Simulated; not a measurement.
Entries from a set of simulations; values are calculated unless marked as measured.

```
! title: GeN (built on the sites of a database entry of SnAs): phonons and vibrational spectra
! method: DFT RPBE, scalar-relativistic, plane waves, PAW
! program: unnamed code
! settings of one run: cutoff 420 eV, 16×16×16 k-mesh, 4×4×4 q-mesh, Methfessel-Paxton occupations, smearing width 0.15 eV
! cost: 5 runs, 5.5 min in all on 4 threads of Arm Neoverse V1, shared host (the runs of this entry)
! notes: The structure was built from a prototype and need not be the compound’s stable phase. The program’s warnings: vibrations at or below zero. With no gap, or one that is small against the smearing, the frequencies hang on the k mesh and the smearing, most of all near Kohn anomalies. The phonon runs are without spin polarisation, although the cell has an odd electron count. The starting cell was built on a prototype and not taken from a measurement, so the phase need not exist. These are harmonic frequencies at zero temperature: anharmonic shifts, linewidths and thermal expansion are left out.
! space group after relaxation (within 0.01 Å): Fm-3m
! volume per atom: 11.5 Å³
! electronic character: no gap on this mesh
! highest optical mode at the zone centre (no LO-TO term): -215 cm⁻¹
! lowest optical zone-centre mode: -215 cm⁻¹
! lowest mode on the q mesh (acoustic modes at Γ apart): -367 cm⁻¹
! highest frequency on the path or at a solved wavevector: 339 cm⁻¹
! imaginary modes on the 4×4×4 q mesh: yes
CELL_PARAMETERS angstrom
0.00000 2.26003 2.26003
2.26003 0.00000 2.26003
2.26003 2.26003 0.00000
ATOMIC_POSITIONS crystal
Ge 0.00000 0.00000 0.00000
N 0.50000 0.50000 0.50000
```

[Logs are printed without paths, hosts, clocks, repeated set-up lines and the standing remarks that a program may print on its own settings, such as how far it seeks lower states.]

[Hosts, paths, dates, database ids (printed as entryN), source tags and the programs' standing remarks are cut or masked in the printed files.]
